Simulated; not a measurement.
**Dielectric response of AlP (110) films**

How well do thin zincblende AlP (110) films screen a perpendicular field?

Method: plane-wave DFT, PBE, built-in PAW, in the first sound run; inputs show where later runs differ.

Most raw output is cut from this account.

### 1. The structure

The cell holds 10 atoms: 5 Al and 5 P. Its edges and angles: a = 3.861 Å, b = 5.460 Å, c = 25.722 Å, α = 90.0°, β = 90.0°, γ = 90.0°. It derives from AlP (zincblende AlP). Vacuum lies along c.

### 2. Relaxation, 10 atoms, units 5

The structure is relaxed first, because levels and dipoles at a surface follow the positions of the outer atoms.

Input file input.yaml:

```yaml
crystal:
  lattice:
    - [3.86080303, 0.0, 0.0]
    - [0.0, 5.46, 0.0]
    - [0.0, 0.0, 25.7216060506]
  atoms:
    - { symbol: Al, position: [0.5, 0.5, 0.3499003904] }
    - { symbol: P, position: [0.0, 0.75, 0.3499003904] }
    - { symbol: Al, position: [0.0, 0.0, 0.4249501952] }
    - { symbol: P, position: [0.5, 0.25, 0.4249501952] }
    - { symbol: Al, position: [0.5, 0.5, 0.5] }
    - { symbol: P, position: [0.0, 0.75, 0.5] }
    - { symbol: Al, position: [0.0, 0.0, 0.5750498048] }
    - { symbol: P, position: [0.5, 0.25, 0.5750498048] }
    - { symbol: Al, position: [0.5, 0.5, 0.6500996096] }
    - { symbol: P, position: [0.0, 0.75, 0.6500996096] }
kpoints:
  mp_grid: { grid: [8, 6, 1] }
hamiltonian:
  xc: pbe
scf:
  occupations: { method: fixed }
  convergence: { dr2_threshold: 1.0e-09 }
efield:
  axis: 3
  dipole_correction: true
  ramp_position: 0.97
  ramp_width: 0.06
relax:
  f_tol: 0.003
  max_steps: 100
output:
  write_potential: true
  write_density: true
  volumetric_format: npy
```

The run is started by

```bash
dft run input.yaml --threads 4 --pin off --max-ram 12288MiB --backend cpu --events-out ev --progress --plain --runs-dir out
```

It took 42 s on 4 threads of Arm Neoverse V2, shared host; peak memory 0.88 GiB.

Step by step:

```csv
step,energy less that of the first step (eV),largest force component (eV/Å)
1,0.0000,1.4039
2,-0.9607,0.8976
3,-1.3490,0.2637
4,-1.3885,0.0528
5,-1.3894,0.0122
6,-1.3895,0.0045
7,-1.3895,0.0004
```

Forces are held to the 2 operations that the run works with; a distortion that breaks them can't arise in this run.

The atoms that moved most (Å):

```csv
atom,dx,dy,dz,length
Al9,0.000,0.293,-0.392,0.489
Al1,0.000,0.293,0.392,0.489
P10,0.000,0.052,0.242,0.248
P2,0.000,0.052,-0.242,0.248
Al3,0.000,-0.138,-0.104,0.173
Al7,0.000,-0.138,0.104,0.173
P4,0.000,-0.119,-0.020,0.121
P8,0.000,-0.119,0.020,0.121
```

Numbers from this step:

* gap on the k-mesh: 0.9875 eV
* dipole along the normal: 1.78e-5 e·Å
* ionisation energy, upper face: 5.649 eV
* electron affinity, upper face: 4.662 eV

Running mean over 1.93 Å of the planar mean; the ramp of the sawtooth is left out. Table of electron's electrostatic potential energy less the highest filled level by z:

```csv
z (Å),electron's electrostatic potential energy less the highest filled level (eV)
3.5,5.65
4.0,5.65
4.5,5.65
5.0,5.65
5.5,5.64
6.0,5.62
6.5,5.53
7.0,5.18
7.5,3.88
8.0,1.44
8.5,-0.730
9.0,-2.04
9.5,-2.70
10.0,-3.05
10.5,-3.48
11.0,-3.24
11.5,-2.80
12.0,-2.64
12.5,-2.66
13.0,-2.69
13.5,-2.63
14.0,-2.70
14.5,-3.01
15.0,-3.49
15.5,-3.25
16.0,-2.86
16.5,-2.41
17.0,-1.39
17.5,0.357
18.0,2.89
18.5,4.77
19.0,5.43
19.5,5.60
20.0,5.64
20.5,5.65
21.0,5.65
21.5,5.65
22.0,5.65
22.5,5.65
```

The relaxation took 7 steps and lowered the energy by 1.4 eV; the largest force on the free atoms ends at 4.4e-4 eV/Å.

The gap is 0.99 eV, with the valence edge 5.65 eV and the conduction edge 4.66 eV under the upper vacuum level.

### 3. Single point on the relaxed film, 10 atoms, units 5

The film was relaxed beforehand; a single point on the relaxed positions gives its levels and potential.

input.yaml, the sections that differ from step 2:

```yaml
crystal:
  lattice:
    - [3.86080303, 0.0, 0.0]
    - [0.0, 5.46, 0.0]
    - [0.0, 0.0, 25.7216060506]
  atoms:
    - { symbol: Al, position: [0.5, 0.5536717979, 0.3651336577] }
    - { symbol: P, position: [0.0, 0.7595396469, 0.340475284] }
    - { symbol: Al, position: [0.0, -0.0253419146, 0.4209135684] }
    - { symbol: P, position: [0.5, 0.2282227919, 0.4241783838] }
    - { symbol: Al, position: [0.5, 0.4804843167, 0.5000000053] }
    - { symbol: P, position: [0.0, 0.7373306034, 0.4999999839] }
    - { symbol: Al, position: [0.0, -0.0253418353, 0.5790864488] }
    - { symbol: P, position: [0.5, 0.228222872, 0.5758215917] }
    - { symbol: Al, position: [0.5, 0.5536719105, 0.6348663588] }
    - { symbol: P, position: [0.0, 0.7595398105, 0.6595247176] }
output:
  eigenvalues: true
  write_potential: true
  write_density: true
  volumetric_format: npy
# kpoints, hamiltonian, scf, efield: as in step 2
# relax: removed
```

It took 11 s on 4 threads; peak memory 0.95 GiB.

This step gave:

| Property | Result |
| --- | --- |
| dipole along the normal | 1.16e-5 e·Å |

Running mean over 1.93 Å of the planar mean; the ramp of the sawtooth is left out. Table of electron's electrostatic potential energy less the highest filled level by z:

(Unchanged from step 2.)

The gap is 0.99 eV, with the valence edge 5.65 eV and the conduction edge 4.66 eV under the upper vacuum level.

### 4. Atoms held, 10 atoms, units 5, field 0.05 V/Å

A sawtooth potential applies the field, turning back in the middle of the vacuum. With the dipole correction the typed value is the field outside the slab. The induced dipole is small, so the SCF threshold is tight.

Edit input.yaml of step 3 so:

```diff
@@ -22,3 +22,3 @@
   occupations: { method: fixed }
-  convergence: { dr2_threshold: 1.0e-09 }
+  convergence: { dr2_threshold: 1.0e-10 }
 efield:
@@ -28,4 +28,4 @@
   ramp_width: 0.06
+  amplitude: 0.05
 output:
-  eigenvalues: true
   write_potential: true
```

The job ended after 12 s (4 threads; peak memory 0.93 GiB).

This step gave:

```yaml
gap_on_the_k_mesh: 0.9868 eV
dipole_along_the_normal: 0.05476 e·Å
```

The dipole is 0.0548 e·Å, and the gap on the mesh 0.987 eV.

### 5. Atoms held, 10 atoms, units 5, field -0.05 V/Å

Edit input.yaml of step 4 so:

```diff
@@ -28,3 +28,3 @@
   ramp_width: 0.06
-  amplitude: 0.05
+  amplitude: -0.05
 output:
```

The job ended after 12 s (4 threads; peak memory 0.93 GiB; 46 s of CPU time).

The dipole is -0.0548 e·Å, and the gap on the mesh 0.987 eV.

### 6. Response with the atoms held, 10 atoms, units 5

This step: plane-wave DFT, PBE, built-in PAW; response to a field along the normal, atoms held.

The two fields give this film's response with the atoms held: the electronic part.

This step gave:

```
equivalent conductor thickness p/(ε₀AE) : 9.401 Å
distance between the outer atoms        : 8.206 Å
thickness                               : 9.652 Å
inner field over outer field            : 0.1066
local ε in the middle                   : 9.385
```

Local field over the applied field, running mean. From the potentials at -0.05 and 0.05 V/Å; running mean over 1.93 Å, taken twice. Local field over applied field against z:

z (Å), local field over applied field and a bar:
```
      4.0      0.999 ##############################
      4.5      0.997 ##############################
      5.0      0.992 ##############################
      5.5      0.977 #############################
      6.0      0.942 ############################
      6.5      0.872 ##########################
      7.0      0.760 ######################
      7.5      0.609 #################
      8.0      0.442 ############
      8.5      0.290 ######
      9.0      0.178 ###
      9.5      0.115 #
     10.0      0.095 
     10.5      0.099 
     11.0      0.107 
     11.5      0.111 #
     12.0      0.109 
     12.5      0.106 
     13.0      0.105 
     13.5      0.107 
     14.0      0.111 #
     14.5      0.109 
     15.0      0.102 
     15.5      0.095 
     16.0      0.102 
     16.5      0.144 ##
     17.0      0.234 #####
     17.5      0.371 #########
     18.0      0.535 ###############
     18.5      0.696 ####################
     19.0      0.828 ########################
     19.5      0.916 ###########################
     20.0      0.965 #############################
     20.5      0.987 ##############################
     21.0      0.995 ##############################
     21.5      0.998 ##############################
```

Electrons, planar mean, per unit field. The induced electron density by z:

```csv
z (Å),induced electron density (e/Å³ per V/Å)
4.0,2.9e-6
4.5,9.5e-6
5.0,2.9e-5
5.5,8.8e-5
6.0,2.4e-4
6.5,6.4e-4
7.0,0.00147
7.5,0.00270
8.0,0.00291
8.5,0.00128
9.0,7.8e-4
9.5,6.4e-4
10.0,-5.9e-4
10.5,-7.9e-4
11.0,8.2e-6
11.5,7.2e-4
12.0,-4.2e-5
12.5,-5.1e-4
13.0,2.4e-4
13.5,4.4e-4
14.0,-5.4e-4
14.5,-4.4e-4
15.0,4.9e-4
15.5,8.6e-4
16.0,-8.8e-5
16.5,-9.0e-4
17.0,-7.9e-4
17.5,-0.00225
18.0,-0.00307
18.5,-0.00202
19.0,-9.4e-4
19.5,-3.8e-4
20.0,-1.4e-4
20.5,-4.8e-5
21.0,-1.6e-5
21.5,-4.9e-6
```

By hand: between -0.05 and 0.05 V/Å the dipole changes by 0.1095 e·Å, a slope of 1.095 e·Å²/V. A perfect conductor of thickness t has p = ε₀AEt, so t = 180.95 × 1.095 / 21.080 = 9.40 Å (e/ε₀ = 180.95 V·Å, A in Å²).

The induced dipole is that of a conductor 9.40 Å thick.

### 7. Relaxing in the field, 10 atoms, field 0.05 V/Å

This step: plane-wave DFT, PBE, built-in PAW.

Now the atoms may follow the field. A weak field makes forces of meV/Å to tens of meV/Å, so the force tolerance is set well below the usual one.

Edit input.yaml of step 5 so:

```diff
@@ -28,3 +28,6 @@
   ramp_width: 0.06
-  amplitude: -0.05
+  amplitude: 0.05
+relax:
+  f_tol: 0.0006
+  max_steps: 70
 output:
```

It took 21 s on 4 threads; peak memory 0.86 GiB; 83 s of CPU time.

Hardly anything moved in the relaxation; the energy changed by under 0.2 meV an atom.

This step gave:

```
gap on the k-mesh       : 0.9870 eV
dipole along the normal : 0.05623 e·Å
```

The relaxation took 3 steps and lowered the energy by 3.6e-5 eV; the largest force on the free atoms ends at 4.1e-4 eV/Å.

The dipole is 0.0562 e·Å, and the gap on the mesh 0.987 eV.

### 8. Field on, atoms free, 10 atoms, field -0.05 V/Å

The opposite sign, again from the field-free geometry; the difference of the two cancels what relaxes without a field.

Edit input.yaml of step 7 so:

```diff
@@ -28,3 +28,3 @@
   ramp_width: 0.06
-  amplitude: 0.05
+  amplitude: -0.05
 relax:
```

The job ended after 21 s (4 threads; peak memory 0.86 GiB).

No atom moved by 0.005 Å in the relaxation.

The relaxation took 3 steps and lowered the energy by 3.6e-5 eV; the largest force on the free atoms ends at 4.1e-4 eV/Å.

The dipole is -0.0562 e·Å, and the gap on the mesh 0.987 eV.

### 9. Response with the atoms relaxed, 10 atoms, units 5

This step: plane-wave DFT, PBE, built-in PAW; response to a field along the normal, atoms relaxed.

The two relaxed runs give the static response.

This step gave:

| Item | Value |
| --- | --- |
| equivalent conductor thickness p/(ε₀AE) | 9.653 Å |
| inner field over outer field | 0.1143 |
| local ε in the middle | 8.748 |

Local field over the applied field, running mean. From the potentials at -0.05 and 0.05 V/Å; running mean over 1.93 Å, taken twice. The local field over applied field by z:

z (Å), local field over applied field and a bar:
```
        4      0.999 ##############################
        5      0.991 ##############################
        6      0.937 ############################
        7      0.751 ######################
        8      0.457 #############
        9      0.150 ####
       10      0.024 
       11      0.068 #
       12      0.106 ###
       13      0.126 ###
       14      0.109 ###
       15      0.051 #
       16      0.030 
       17      0.229 ######
       18      0.548 ################
       19      0.813 ########################
       20      0.963 #############################
       21      0.995 ##############################
```

The induced dipole is that of a conductor 9.65 Å thick.

### 10. Relaxation, 16 atoms, units 8

This step: plane-wave DFT, PBE, built-in PAW.

System of this step: AlP (110), 8 units. The cell holds 16 atoms: 8 Al and 8 P. Cell: a = 3.861 Å, b = 5.460 Å, c = 31.513 Å, α = 90.0°, β = 90.0°, γ = 90.0°. It derives from AlP (zincblende AlP). Vacuum lies along c.

The next thickness, treated alike, so that differences show the interior and the faces cancel.

Input file input.yaml:

```yaml
crystal:
  lattice:
    - [3.86080303, 0.0, 0.0]
    - [0.0, 5.46, 0.0]
    - [0.0, 0.0, 31.5128105885]
  atoms:
    - { symbol: Al, position: [0.5, 0.5, 0.2855981371] }
    - { symbol: P, position: [0.0, 0.75, 0.2855981371] }
    - { symbol: Al, position: [0.0, 0.0, 0.3468558122] }
    - { symbol: P, position: [0.5, 0.25, 0.3468558122] }
    - { symbol: Al, position: [0.5, 0.5, 0.4081134873] }
    - { symbol: P, position: [0.0, 0.75, 0.4081134873] }
    - { symbol: Al, position: [0.0, 0.0, 0.4693711624] }
    - { symbol: P, position: [0.5, 0.25, 0.4693711624] }
    - { symbol: Al, position: [0.5, 0.5, 0.5306288376] }
    - { symbol: P, position: [0.0, 0.75, 0.5306288376] }
    - { symbol: Al, position: [0.0, 0.0, 0.5918865127] }
    - { symbol: P, position: [0.5, 0.25, 0.5918865127] }
    - { symbol: Al, position: [0.5, 0.5, 0.6531441878] }
    - { symbol: P, position: [0.0, 0.75, 0.6531441878] }
    - { symbol: Al, position: [0.0, 0.0, 0.7144018629] }
    - { symbol: P, position: [0.5, 0.25, 0.7144018629] }
kpoints:
  mp_grid: { grid: [8, 6, 1] }
hamiltonian:
  xc: pbe
scf:
  occupations: { method: fixed }
  convergence: { dr2_threshold: 1.0e-09 }
efield:
  axis: 3
  dipole_correction: true
  ramp_position: 0.97
  ramp_width: 0.06
relax:
  f_tol: 0.003
  max_steps: 100
output:
  write_potential: true
  write_density: true
  volumetric_format: npy
```

Wall time 86 s (4 threads); peak memory 1.3 GiB; 5.6 min of CPU time.

Relaxation path:

```csv
step,energy less that of the first step (eV),largest force component (eV/Å)
1,0.0000,1.3867
2,-0.9300,0.8733
3,-1.3197,0.2355
4,-1.3727,0.0832
5,-1.3751,0.0428
6,-1.3755,0.0030
```

Forces are held to the 2 operations that the run works with; a distortion that breaks them can't arise in this run.

The atoms that moved most (Å):

```csv
atom,dx,dy,dz,length
Al1,0.000,0.330,0.357,0.486
Al15,0.000,0.330,-0.357,0.486
P2,0.000,0.084,-0.291,0.303
P16,0.000,0.084,0.291,0.303
Al13,0.000,-0.093,0.163,0.188
Al3,0.000,-0.093,-0.163,0.188
P14,0.000,-0.077,0.044,0.089
P4,0.000,-0.077,-0.044,0.089
```

The relaxation took 6 steps and lowered the energy by 1.4 eV; the largest force on the free atoms ends at 0.0030 eV/Å.

The gap is 1.19 eV, with the valence edge 5.64 eV and the conduction edge 4.45 eV under the upper vacuum level.

### 11. Single point on the relaxed film, 16 atoms, units 8

Input file input.yaml:

```yaml
crystal:
  lattice:
    - [3.86080303, 0.0, 0.0]
    - [0.0, 5.46, 0.0]
    - [0.0, 0.0, 31.5128105885]
  atoms:
    - { symbol: Al, position: [0.5, 0.5604427834, 0.2969368717] }
    - { symbol: P, position: [0.0, 0.7653909026, 0.2763494594] }
    - { symbol: Al, position: [0.0, -0.0170191639, 0.3416829912] }
    - { symbol: P, position: [0.5, 0.2359347713, 0.3454537261] }
    - { symbol: Al, position: [0.5, 0.4875823025, 0.407722444] }
    - { symbol: P, position: [0.0, 0.7418922747, 0.4057977459] }
    - { symbol: Al, position: [0.0, -0.0132341567, 0.4682791211] }
    - { symbol: P, position: [0.5, 0.2390105794, 0.4695025682] }
    - { symbol: Al, position: [0.5, 0.4867658248, 0.5317208744] }
    - { symbol: P, position: [0.0, 0.7390105615, 0.5304974392] }
    - { symbol: Al, position: [0.0, -0.0124177547, 0.5922775527] }
    - { symbol: P, position: [0.5, 0.2418922218, 0.5942022631] }
    - { symbol: Al, position: [0.5, 0.4829807476, 0.6583170029] }
    - { symbol: P, position: [0.0, 0.7359346679, 0.6545462817] }
    - { symbol: Al, position: [0.0, 0.06044267, 0.7030631216] }
    - { symbol: P, position: [0.5, 0.2653907679, 0.7236505367] }
kpoints:
  mp_grid: { grid: [8, 6, 1] }
hamiltonian:
  xc: pbe
scf:
  occupations: { method: fixed }
  convergence: { dr2_threshold: 1.0e-09 }
efield:
  axis: 3
  dipole_correction: true
  ramp_position: 0.97
  ramp_width: 0.06
output:
  eigenvalues: true
  write_potential: true
  write_density: true
  volumetric_format: npy
  elf: true
```

Run time: 23 s. Hardware: 4 threads; peak memory 1.4 GiB; 91 s of CPU time.

The gap is 1.19 eV, with the valence edge 5.64 eV and the conduction edge 4.45 eV under the upper vacuum level.

### 12. Single point, 16 atoms, units 8, field 0.05 V/Å

Edit input.yaml of step 11 so:

```diff
@@ -28,3 +28,3 @@
   occupations: { method: fixed }
-  convergence: { dr2_threshold: 1.0e-09 }
+  convergence: { dr2_threshold: 1.0e-10 }
 efield:
@@ -34,4 +34,4 @@
   ramp_width: 0.06
+  amplitude: 0.05
 output:
-  eigenvalues: true
   write_potential: true
@@ -39,2 +39 @@
   volumetric_format: npy
-  elf: true
```

Wall time 26 s (4 threads); peak memory 1.4 GiB; 1.7 min of CPU time.

The dipole is 0.0849 e·Å, and the gap on the mesh 1.158 eV.

### 13. Single point, 16 atoms, units 8, field -0.05 V/Å

Edit input.yaml of step 12 so:

```diff
@@ -34,3 +34,3 @@
   ramp_width: 0.06
-  amplitude: 0.05
+  amplitude: -0.05
 output:
```

The job ended after 26 s (4 threads; peak memory 1.4 GiB; 1.7 min of CPU time).

The dipole is -0.0849 e·Å, and the gap on the mesh 1.158 eV.

### 14. Response with the atoms held, 16 atoms, units 8

This step: plane-wave DFT, PBE, built-in PAW; response to a field along the normal, atoms held.

Local field over the applied field, running mean. From the potentials at -0.05 and 0.05 V/Å; running mean over 1.93 Å, taken twice. Table of local field over applied field by z:

z (Å), local field over applied field and a bar:
```
        4      0.999 ##############################
        5      0.991 ##############################
        6      0.937 ############################
        7      0.748 ######################
        8      0.428 ###########
        9      0.172 ###
       10      0.096 
       11      0.109 
       12      0.114 #
       13      0.113 #
       14      0.116 #
       15      0.119 #
       16      0.120 #
       17      0.118 #
       18      0.114 #
       19      0.113 #
       20      0.114 #
       21      0.100 
       22      0.112 #
       23      0.276 ######
       24      0.591 ################
       25      0.861 #########################
       26      0.974 #############################
       27      0.997 ##############################
```

The induced dipole is that of a conductor 14.57 Å thick.

(Continued in part 2 of 3.)

[Logs are printed without paths, hosts, clocks, repeated set-up lines and the standing remarks that a program may print on its own settings, such as how far it seeks lower states.]

[Hosts, paths, dates, database ids (printed as entryN), source tags and the programs' standing remarks are cut or masked in the printed files.]

[Maps of the electrostatic potential energy from the program leave out the sawtooth potential of an applied field or a dipole correction, so their vacuum need not be flat; planar profiles and work functions include it.]
